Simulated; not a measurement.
# Zr2CCl2 MXene bilayer (AA) in a perpendicular field, part 2 of 4

What dipole does a perpendicular field induce in the Zr2CCl2 MXene bilayer (AA)? A positive field points along +c.

Plane-wave DFT, PBEsol-D3(BJ), built-in PAW (the session's first sound run).

So far. Step 2 (Relaxing the slab): The lattice constant a goes from 3.289 to 3.371 Å.

## 3. Atoms held, field 0

A sawtooth potential applies the field, turning back in the middle of the vacuum. With the dipole correction the typed value is the field outside the slab. The induced dipole is small, so the SCF threshold is tight.

The cell differs from the one that the last finished run ended in (c 61.766 → 32.655 Å).

input.yaml reads:

```yaml
crystal:
  lattice:
    - [3.3708426283, 0.0, 0.0]
    - [-1.6854213142, 2.9192353483, 0.0]
    - [0.0, 0.0, 32.6550934201]
  atoms:
    - { symbol: Cl, position: [0.3333333333, 0.6666666667, 0.2756078473] }
    - { symbol: Zr, position: [0.6666666667, 0.3333333333, 0.3298613268] }
    - { symbol: C, position: [0.0, 0.0, 0.3664370071] }
    - { symbol: Zr, position: [0.3333333333, 0.6666666667, 0.4030420169] }
    - { symbol: Cl, position: [0.6666666667, 0.3333333333, 0.456939888] }
    - { symbol: Cl, position: [0.3333333333, 0.6666666667, 0.543060112] }
    - { symbol: Zr, position: [0.6666666667, 0.3333333333, 0.5969579831] }
    - { symbol: C, position: [0.0, 0.0, 0.6335629929] }
    - { symbol: Zr, position: [0.3333333333, 0.6666666667, 0.6701386732] }
    - { symbol: Cl, position: [0.6666666667, 0.3333333333, 0.7243921527] }
kpoints:
  mp_grid: { grid: [18, 18, 1] }
  band_path:
    path: [[0, 0, 0], [0.5, 0, 0], [0.33333333, 0.33333333, 0], [0, 0, 0]]
    npoints: 16
hamiltonian:
  xc: pbesol
  dispersion: d3bj
scf:
  occupations: { method: fermi_dirac, width: 0.02585 }
  convergence: { dr2_threshold: 1.0e-10 }
efield:
  axis: 3
  dipole_correction: true
  ramp_position: 0.97
  ramp_width: 0.06
  amplitude: 0
output:
  dos: { projected: true, e_range: [-6, 5] }
  bader: true
  write_potential: true
  write_density: true
  volumetric_format: npy
  elf: true
```

Run with:

```bash
dft run input.yaml --threads 4 --pin off --max-ram 12288MiB --backend cpu --events-out ev --progress --plain --runs-dir out
```

Numbers of over 12 decimals in the logs are rounded to 6 here.

The log of the run:

```text
[...]
Crystal: 10 atoms, lattice volume = 321.335 Å³
Basis set: ecut = 420 eV, 6325 PW (Γ)
Bands: 52, of which v1, the nominal top of the filled ones, is band 42 counted from 1 (41 counted from 0)
Symmetry: 6 space group operations
k-points: 37 of 324 (time reversal used)
[...]
SCF iter   1: F=—  HF=-21269.852201 eV  |F-HF|=—  |Δ(HF+E_count)|=         —  Δρ=4.37e-3  dr2=2.71e-1  ethr=1.77e-3  p=0.000 e·Å  D=1.68e-13 V/Å  ΔV_dip=-0.00 eV  dr2_dipole=5.03e-7  V_vac-E_F(+/−)=4.87/4.87 eV  ⟨swp⟩=7.8  Hψ=8779  notcnv=0  defer=9
efield: sawtooth ramp at fractional position 0.9700 (set: `efield.ramp_position`, or a place that a band, a saddle search or an elastic batch's reference lends), width 0.0600; the density the first Hamiltonian is built on has a dipole p = 0.000 e·Å; the dipole correction subtracts the counter field D = 1.68e-13 V/Å, which shifts the + side's vacuum level by -0.00 eV against the − side's; the planar-averaged density in the ramp window peaks in size at 7.6e-6 e/Å³
[...]
SCF iter   2: F=—  HF=-21269.832943 eV  |F-HF|=—  |Δ(HF+E_count)|=   1.93e-2  Δρ=3.53e-3  dr2=1.17e-1  ethr=3.23e-4  p=0.000 e·Å  D=7.04e-5 V/Å  ΔV_dip=-0.00 eV  dr2_dipole=1.90e-6  V_vac-E_F(+/−)=3.81/3.82 eV  ⟨swp⟩=3.2  Hψ=3450  notcnv=0  defer=118
[...]
SCF iter  11: F=-21269.806002 eV  HF=-21269.806002 eV  |F-HF|=4.37e-11  |Δ(HF+E_count)|=  1.09e-11  Δρ=8.34e-8  dr2=2.41e-11  ethr=1.00e-12  p=0.000 e·Å  D=1.27e-8 V/Å  ΔV_dip=-0.00 eV  dr2_dipole=7.35e-14  V_vac-E_F(+/−)=4.16/4.16 eV  ⟨swp⟩=12.1  Hψ=5926  notcnv=0
SCF 1 converged in 11 iterations: F = -21269.806002 eV  dr2 = 2.41e-11
[...]
NSCF: frozen V_eff on 49 k-points
efield: sawtooth ramp at fractional position 0.9700 (kept from the solve that this one continues, or follows in the run), width 0.0600; the density the first Hamiltonian is built on has a dipole p = 0.000 e·Å; the dipole correction subtracts the counter field D = 1.27e-8 V/Å, which shifts the + side's vacuum level by -0.00 eV against the − side's; the planar-averaged density in the ramp window peaks in size at 2.8e-7 e/Å³
WARN: The output density's exchange-correlation potential varies sharply where the density is thin. Do not read a vacuum level from v_tot or v_xc, or from such a field of the output density. On a cell that repeats whose density bears no net charge and no dipole along the vacuum's axis use v_es (v_loc + v_h of the components); under efield.dipole_correction with no amplitude use v_es + v_field, which holds any externa [...]
SCF converged after 11 iterations
Free energy (F): -21269.806002 eV
[...]
Internal energy: -21269.797877 eV  (E = F + TS)
E sigma→0 (E₀):  -21269.801940 eV
Entropy (-TS):   -0.008126 eV (-0.813 meV/atom)
Fermi energy:    4.452957 eV
Dipole field:    D = -0.000000 V/Å  (p = -0.000000 e·Å, saw-weighted, corrected)
Work function:   Φ+ = 4.1606 eV   Φ− = 4.1605 eV
Levels:          The Fermi level and band energies are counted from a zero that moves with the ramp; work functions are not
[...]
--- Band table (eV; the first three rows and the last of 37) ---
  k-point 0: bands = [... 38 lower, 1.7458, 1.7458, 4.4192, 4.4192, 4.4257, 4.4257, 4.8014, 4.8235, ... 6 higher]
  k-point 1: bands = [... 38 lower, 1.6673, 1.7066, 4.3214, 4.3299, 4.4907, 4.4989, 4.8304, 4.8626, ... 6 higher]
  k-point 2: bands = [... 38 lower, 1.5750, 1.6139, 4.0383, 4.0543, 4.6936, 4.7045, 4.9307, 4.9886, ... 6 higher]
  k-point 36: bands = [... 38 lower, 1.3554, 1.3604, 4.8689, 5.0153, 5.4238, 5.4238, 5.4390, 5.4390, ... 6 higher]
--- Bader charges: 10 sites ---
  site symbol  charge [e]  shift [e]
     0     Cl     -0.6920     0.0004
     1     Zr      1.7368     0.0011
     2      C     -2.0870     0.0015
     3     Zr      1.7346     0.0011
     4     Cl     -0.6924     0.0004
     5     Cl     -0.6924     0.0004
     6     Zr      1.7346     0.0011
     7      C     -2.0870     0.0015
     8     Zr      1.7368     0.0011
     9     Cl     -0.6920     0.0004
  estimated error of the sums over rays = 6.1e-4 e
```

Run time: 43 s. Hardware: 4 threads of Intel Xeon Platinum 8375C at 2.90GHz (Ice Lake), shared host; peak memory 1.2 GiB; 2.8 min of CPU time.

This step gave:

- energy at zero smearing: -21269.8019 eV
- work function, upper face: 4.161 eV
- dipole along the normal: -4.88e-7 e·Å

Running mean over a fixed 2.8 Å (it still follows the layers) of the planar mean; the ramp of the sawtooth is left out. Table of electron's electrostatic potential energy less the Fermi level by z:

| z (Å) | electron's electrostatic potential energy less the Fermi level (eV) |
| --- | --- |
| 4 | 4.16 |
| 5 | 4.16 |
| 6 | 4.14 |
| 7 | 3.56 |
| 8 | -0.442 |
| 9 | -4.40 |
| 10 | -9.97 |
| 11 | -10.4 |
| 12 | -12.1 |
| 13 | -10.4 |
| 14 | -9.88 |
| 15 | -4.10 |
| 16 | -1.52 |
| 17 | -1.93 |
| 18 | -6.33 |
| 19 | -10.2 |
| 20 | -10.9 |
| 21 | -11.8 |
| 22 | -10.2 |
| 23 | -8.76 |
| 24 | -2.71 |
| 25 | 1.12 |
| 26 | 3.98 |
| 27 | 4.15 |
| 28 | 4.16 |
| 29 | 4.16 |

The density of states has structure finer than the step of the table below, so its rows give means over 0.25 eV, whole bins alone (the curve runs from -6 to 1.91 eV). Peaks (eV: height): -5.610: 17.5, -5.500: 19.8, -4.650: 15.5, -3.660: 15.9, -3.600: 25.7, -3.490: 18.6, -3.110: 19.4.

The density of states by energy, zero at the Fermi level; means over each step:

| energy (eV) | density of states (states/eV a cell) |
| --- | --- |
| -5.75 | 10.9 |
| -5.50 | 11.9 |
| -5.25 | 8.00 |
| -5.00 | 8.42 |
| -4.75 | 10.9 |
| -4.50 | 6.15 |
| -4.25 | 2.48 |
| -4.00 | 4.77 |
| -3.75 | 9.32 |
| -3.50 | 13.3 |
| -3.25 | 10.8 |
| -3.00 | 8.83 |
| -2.75 | 1.20 |
| -2.50 | 0.00113 |
| -2.25 | 0.665 |
| -2.00 | 1.34 |
| -1.75 | 1.55 |
| -1.50 | 1.75 |
| -1.25 | 1.99 |
| -1.00 | 2.42 |
| -0.75 | 2.53 |
| -0.50 | 1.67 |
| -0.25 | 1.10 |
| 0.00 | 2.95 |
| 0.25 | 3.27 |
| 0.50 | 2.89 |
| 0.75 | 2.77 |
| 1.00 | 2.45 |
| 1.25 | 2.13 |
| 1.50 | 2.17 |
| 1.75 | 3.15 |

Projected DOS per atom over height of the atomic layer and energy from the Fermi level. Layers: Cl Zr C Zr Cl Cl Zr C Zr Cl from below.

Ten even steps from '0' (0.01 states/eV) to '9' (2.61 states/eV), each cell a mean:
```
0202002020
0101001010
0101001010
0202002020
0202002020
0101001010
0101001010
0101001010
0101001010
0101001010
0101001010
0000000000
0000000000
1262112621
0494114940
2383223832
1131111311
3000220003
8101881018
4001661004
9101991019
8101661018
```
Columns: height of the atomic layer (Å) from 9 to 23.7 (not evenly spaced); rows upwards: energy from the Fermi level (eV) from -5.96 to 1.87.

The electronic bands at the labelled points (eV, zero at the Fermi level):

| point | band 39 | band 40 | band 41 | band 42 | band 43 | band 44 | band 45 | band 46 |
| --- | --- | --- | --- | --- | --- | --- | --- | --- |
| Γ | -2.71 | -2.71 | -0.03 | -0.03 | -0.03 | -0.03 | 0.35 | 0.37 |
| halfway | -3.00 | -2.97 | -1.43 | -1.37 | 0.92 | 1.06 | 1.16 | 1.18 |
| M | -2.82 | -2.78 | -2.37 | -2.31 | 2.06 | 2.08 | 2.99 | 3.00 |
| halfway | -3.09 | -3.08 | -1.18 | -1.10 | 1.70 | 1.72 | 2.22 | 2.33 |
| K | -3.10 | -3.09 | 0.42 | 0.56 | 0.97 | 0.97 | 0.99 | 0.99 |
| halfway | -3.30 | -3.30 | -0.84 | -0.72 | -0.08 | -0.07 | 1.75 | 1.95 |
| Γ | -2.71 | -2.71 | -0.03 | -0.03 | -0.03 | -0.03 | 0.35 | 0.37 |

Electrostatic potential energy in the ca plane at fractional y = 0.333, with atoms of Zr and Cl within 0.2 Å of it. With pseudopotentials it is smooth inside the atoms' cores, unlike the true potential.

Ten even steps from '0' (-51 eV) to '9' (9 eV), each cell a mean:
```
99888887679999999886457899888887689999999999
89999862137999999862003789999852148999999999
89999840015999999850001689999830016999999999
89999851026999999850002689999840027999999999
89988875458999999874225899988874468999999999
98888888899999999987778898888888899999999999
88777899999999988898889988777899999999999999
88767889999999988899999988767899999999999999
98877899999999998988888998777899999999999999
```
Columns run along c (16.0 Å, from fractional 0.37 to 0.86 of the cell; values clipped at the 3rd and 97th percentile), rows up along a (3.4 Å). Atoms in or near the plane, at fractional coordinates: Cl at (0.46, 0.67), Zr at (0.60, 0.67), Cl at (0.72, 0.67).

Valence density in the ca plane at fractional y = 0.333, with atoms of Zr and Cl within 0.2 Å of it. It is the smooth field of the valence electrons, not physical close to the nuclei.

Values in e/Å³, 5 rows by 16 columns, each cell a mean:
```
0.0 0.0 0.0 0.0 0.0 0.1 0.3 2.0 0.7 0.2 0.3 1.1 0.6 0.1 0.1 0.8
0.0 0.0 0.0 0.0 0.0 0.0 0.6 3.7 1.4 0.2 0.4 1.2 1.0 0.1 0.1 1.8
0.0 0.0 0.0 0.0 0.0 0.1 0.3 2.1 0.7 0.2 0.3 1.2 0.6 0.1 0.2 0.8
0.0 0.0 0.0 0.0 0.0 0.3 0.3 0.2 0.4 0.5 0.3 0.2 0.1 0.1 0.4 0.2
0.0 0.0 0.0 0.0 0.0 0.3 0.3 0.2 0.4 0.5 0.3 0.2 0.1 0.1 0.4 0.2
```
Columns run along c (16.0 Å, from fractional 0.10 to 0.59 of the cell), rows up along a (3.4 Å). Atoms in or near the plane, at fractional coordinates: Zr at (0.33, 0.67), Cl at (0.46, 0.67).

ELF in the ca plane at fractional y = 0.333, with atoms of Zr and Cl within 0.2 Å of it. It is the smooth field of the valence electrons, not physical close to the nuclei.

Ten even steps from '0' (0.00) to '9' (0.89), each cell a mean:
```
00000000000002355314663243211389997301354214
00000000000000011138887323212698899610011148
00000000000000000158348413323785489710000168
00000000000000000148668413313797699710000168
00000000000001233226875233211589998400233137
00000000000014577522332453211258875102576412
00000000000136888741125763232113321015888731
00000000000146898851136763233101100015898741
00000000000025788631123563221135653004788621
```
Columns run along c (16.0 Å, from fractional 0.10 to 0.59 of the cell), rows up along a (3.4 Å). Atoms in or near the plane, at fractional coordinates: Zr at (0.33, 0.67), Cl at (0.46, 0.67).

The work function of the upper face is 4.16 eV.

## 4. Atoms held, field 0.1 V/Å

input.yaml: that of step 3 with these lines changed.

```diff
@@ -32,6 +32,4 @@
   ramp_width: 0.06
-  amplitude: 0
+  amplitude: 0.1
 output:
-  dos: { projected: true, e_range: [-6, 5] }
-  bader: true
   write_potential: true
@@ -39,2 +37 @@
   volumetric_format: npy
-  elf: true
```

The log of the run:

```text
[...]
Crystal: 10 atoms, lattice volume = 321.335 Å³
Basis set: ecut = 420 eV, 6325 PW (Γ)
Bands: 52, of which v1, the nominal top of the filled ones, is band 42 counted from 1 (41 counted from 0)
Symmetry: 6 space group operations
k-points: 37 of 324 (time reversal used)
[...]
k-point 0: bands = [... 38 lower, 1.7468, 1.7468, 4.4184, 4.4184, 4.4260, 4.4260, 4.8002, 4.8242, ... 6 higher]
  k-point 1: bands = [... 38 lower, 1.6661, 1.7075, 4.3206, 4.3302, 4.4899, 4.4992, 4.8295, 4.8630, ... 6 higher]
  k-point 2: bands = [... 38 lower, 1.5740, 1.6145, 4.0377, 4.0545, 4.6929, 4.7047, 4.9300, 4.9888, ... 6 higher]
  k-point 36: bands = [... 38 lower, 1.3546, 1.3608, 4.8685, 5.0152, 5.4202, 5.4258, 5.4387, 5.4400, ... 6 higher]
[key lines of the parts left out:]
SCF converged after 17 iterations
Free energy (F): -21269.810328 eV
Fermi energy:    4.452674 eV
Dipole field:    D = 0.048719 V/Å  (p = 0.086516 e·Å, saw-weighted, corrected)
```

The job ended after 33 s (4 threads; peak memory 1.1 GiB).

The dipole is 0.0865 e·Å.

## 5. Single point, field -0.1 V/Å

input.yaml: that of step 4 with these lines changed.

```diff
@@ -32,3 +32,3 @@
   ramp_width: 0.06
-  amplitude: 0.1
+  amplitude: -0.1
 output:
```

The log of the run:

```text
[...]
Crystal: 10 atoms, lattice volume = 321.335 Å³
Basis set: ecut = 420 eV, 6325 PW (Γ)
Bands: 52, of which v1, the nominal top of the filled ones, is band 42 counted from 1 (41 counted from 0)
Symmetry: 6 space group operations
k-points: 37 of 324 (time reversal used)
[...]
k-point 0: bands = [... 38 lower, 1.7468, 1.7468, 4.4184, 4.4184, 4.4260, 4.4260, 4.8002, 4.8242, ... 6 higher]
  k-point 1: bands = [... 38 lower, 1.6661, 1.7075, 4.3206, 4.3302, 4.4899, 4.4992, 4.8295, 4.8630, ... 6 higher]
  k-point 2: bands = [... 38 lower, 1.5740, 1.6145, 4.0377, 4.0545, 4.6929, 4.7047, 4.9300, 4.9888, ... 6 higher]
  k-point 36: bands = [... 38 lower, 1.3546, 1.3608, 4.8685, 5.0152, 5.4202, 5.4258, 5.4387, 5.4400, ... 6 higher]
[key lines of the parts left out:]
SCF converged after 17 iterations
Free energy (F): -21269.810328 eV
Fermi energy:    4.452674 eV
Dipole field:    D = -0.048719 V/Å  (p = -0.086515 e·Å, saw-weighted, corrected)
```

Wall time 33 s (4 threads); peak memory 1.1 GiB; 2.1 min of CPU time.

The dipole is -0.0865 e·Å.

## 6. Atoms held, field 0.2 V/Å

input.yaml: that of step 5 with these lines changed.

```diff
@@ -32,3 +32,3 @@
   ramp_width: 0.06
-  amplitude: -0.1
+  amplitude: 0.2
 output:
```

The log of the run:

```text
[...]
Crystal: 10 atoms, lattice volume = 321.335 Å³
Basis set: ecut = 420 eV, 6325 PW (Γ)
Bands: 52, of which v1, the nominal top of the filled ones, is band 42 counted from 1 (41 counted from 0)
Symmetry: 6 space group operations
k-points: 37 of 324 (time reversal used)
[...]
k-point 0: bands = [... 38 lower, 1.7495, 1.7495, 4.4163, 4.4163, 4.4268, 4.4268, 4.7972, 4.8257, ... 6 higher]
  k-point 1: bands = [... 38 lower, 1.6628, 1.7098, 4.3186, 4.3310, 4.4880, 4.4998, 4.8270, 4.8640, ... 6 higher]
  k-point 2: bands = [... 38 lower, 1.5712, 1.6164, 4.0358, 4.0550, 4.6911, 4.7052, 4.9281, 4.9891, ... 6 higher]
  k-point 36: bands = [... 38 lower, 1.3526, 1.3616, 4.8673, 5.0150, 5.4156, 5.4259, 5.4387, 5.4419, ... 6 higher]
[key lines of the parts left out:]
SCF converged after 17 iterations
Free energy (F): -21269.823306 eV
Fermi energy:    4.451827 eV
Dipole field:    D = 0.097440 V/Å  (p = 0.173035 e·Å, saw-weighted, corrected)
```

The job ended after 33 s (4 threads; peak memory 1.1 GiB; 2.2 min of CPU time).

The dipole is 0.173 e·Å.

## 7. Single point, field -0.2 V/Å

input.yaml: that of step 6 with these lines changed.

```diff
@@ -32,3 +32,3 @@
   ramp_width: 0.06
-  amplitude: 0.2
+  amplitude: -0.2
 output:
```

The log of the run:

```text
[...]
Crystal: 10 atoms, lattice volume = 321.335 Å³
Basis set: ecut = 420 eV, 6325 PW (Γ)
Bands: 52, of which v1, the nominal top of the filled ones, is band 42 counted from 1 (41 counted from 0)
Symmetry: 6 space group operations
k-points: 37 of 324 (time reversal used)
[...]
k-point 0: bands = [... 38 lower, 1.7495, 1.7495, 4.4163, 4.4163, 4.4268, 4.4268, 4.7972, 4.8257, ... 6 higher]
  k-point 1: bands = [... 38 lower, 1.6628, 1.7098, 4.3186, 4.3310, 4.4880, 4.4998, 4.8270, 4.8640, ... 6 higher]
  k-point 2: bands = [... 38 lower, 1.5712, 1.6164, 4.0358, 4.0550, 4.6911, 4.7052, 4.9281, 4.9891, ... 6 higher]
  k-point 36: bands = [... 38 lower, 1.3526, 1.3616, 4.8673, 5.0150, 5.4156, 5.4259, 5.4387, 5.4419, ... 6 higher]
[key lines of the parts left out:]
SCF converged after 17 iterations
Free energy (F): -21269.823306 eV
Fermi energy:    4.451826 eV
Dipole field:    D = -0.097440 V/Å  (p = -0.173034 e·Å, saw-weighted, corrected)
```

Wall time 34 s (4 threads); peak memory 1.1 GiB.

The dipole is -0.173 e·Å.

## 8. Atoms held, field 0.35 V/Å

input.yaml: that of step 7 with these lines changed.

```diff
@@ -32,4 +32,6 @@
   ramp_width: 0.06
-  amplitude: -0.2
+  amplitude: 0.35
 output:
+  dos: { projected: true, e_range: [-6, 5] }
+  bader: true
   write_potential: true
@@ -37 +39,2 @@
   volumetric_format: npy
+  elf: true
```

The log of the run:

```text
[...]
Crystal: 10 atoms, lattice volume = 321.335 Å³
Basis set: ecut = 420 eV, 6325 PW (Γ)
Bands: 52, of which v1, the nominal top of the filled ones, is band 42 counted from 1 (41 counted from 0)
Symmetry: 6 space group operations
k-points: 37 of 324 (time reversal used)
[...]
--- Bader charges: 10 sites ---
  site symbol  charge [e]  shift [e]
     0     Cl     -0.7034     0.0004
     1     Zr      1.7287     0.0011
     2      C     -2.0864     0.0015
     3     Zr      1.7344     0.0011
     4     Cl     -0.6924     0.0004
     5     Cl     -0.6925     0.0004
     6     Zr      1.7349     0.0011
     7      C     -2.0876     0.0015
     8     Zr      1.7447     0.0011
     9     Cl     -0.6805     0.0004
  estimated error of the sums over rays = 5.9e-4 e
[key lines of the parts left out:]
SCF converged after 14 iterations
Free energy (F): -21269.858996 eV
Fermi energy:    4.449487 eV
Dipole field:    D = 0.170541 V/Å  (p = 0.302848 e·Å, saw-weighted, corrected)
```

Wall time 50 s (4 threads); peak memory 1.2 GiB.

The dipole is 0.303 e·Å.

(Part 2 of 4 ends here.)

[Logs are printed without paths, hosts, clocks, repeated set-up lines and the standing remarks that a program may print on its own settings, such as how far it seeks lower states.]

[Hosts, paths, dates, database ids (printed as entryN), source tags and the programs' standing remarks are cut or masked in the printed files.]

[Maps of the electrostatic potential energy from the program leave out the sawtooth potential of an applied field or a dipole correction, so their vacuum need not be flat; planar profiles and work functions include it.]

[The density of states shown here was stored with 400 of the rows of the run's finer table, so its peaks can read low, often by over a quarter, or be missed, and its means over a window can be off by a tenth or more.]
